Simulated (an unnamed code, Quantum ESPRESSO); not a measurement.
Computed results, one entry a study.

Evanescent states of BP, zinc blende type, lattice constant set to 4.55 Å. Symmetry: F-43m, No. 216, cubic system. Conventional cell: a = 4.550 Å, b = 4.550 Å, c = 4.550 Å, α = 90.00°, β = 90.00°, γ = 90.00°. Nearest to B lie 4 P at 1.97 Å. Nearest to P lie 4 B at 1.97 Å. Farther neighbours are not listed. The calculation used plane-wave DFT, PBE, GBRV ultrasoft pseudopotentials (and 2 further levels or steps) in Quantum ESPRESSO 7.5 and the unnamed code, with cutoff 40 Ry, fixed occupations, nbnd 12, SCF threshold 1.00e-9 Ry, gbrv-pbe-1.5 potentials, 8×8×6 k-mesh in one of its runs. The gap on the SCF mesh is 1.26 eV. The smallest κ at mid-gap among the four k points, at the zone centre is 0.182 Å⁻¹. The peak of the smallest κ in the stop band at the zone centre is 0.210 Å⁻¹ and the peak of the smallest κ in the stop band at (1/2, 0) is 0.301 Å⁻¹. The peak of the smallest κ in the stop band at (1/4, 0) is 0.301 Å⁻¹. The energy of the peak at the zone centre, over the highest filled level is 1.12 eV and the peak at the zone centre by the unnamed code is 0.207 Å⁻¹. With a gap of 1.26 eV on the mesh, the smallest κ at mid-gap among the four k points, at the zone centre is 0.182 Å⁻¹ (PBE, GBRV ultrasoft). For a barrier with the Fermi level at mid-gap the slowest state found, at the zone centre, loses a factor of ten in probability every 6.3 Å or so. A semilocal gap is too small, often by a third to a half and by more in narrow-gap crystals, so real barriers decay faster.

```xyz
4
Lattice="3.2173 0.0000 0.0000 0.0000 3.2173 0.0000 0.0000 0.0000 4.5500" Properties=species:S:1:pos:R:3 pbc="T T T"
B     0.0000    0.0000    0.0000
P     1.6087    0.0000    1.1375
B     1.6087    1.6087    2.2750
P     0.0000    1.6087    3.4125
```

Measured cost of this study's runs, whether or not they are used above (PBE, BP, 4 atoms), on shared hosts:

| program | run | k-mesh | cutoff | hardware | wall time |
| --- | --- | --- | --- | --- | --- |
| unnamed code | SCF and transmission | 8×8×6 | 420 eV | 2 threads of Arm Neoverse N1 | 25 s |

Each time is that of one step. Some steps read the files of earlier runs, which need not all be listed here.

[Logs are printed without paths, hosts, clocks, repeated set-up lines and the standing remarks that a program may print on its own settings, such as how far it seeks lower states.]

[Hosts, paths, dates, database ids (printed as entryN), source tags and the programs' standing remarks are cut or masked in the printed files.]

[Maps of the electrostatic potential energy from the unnamed code leave out the sawtooth potential of an applied field or a dipole correction, so their vacuum need not be flat; planar profiles and work functions include it.]
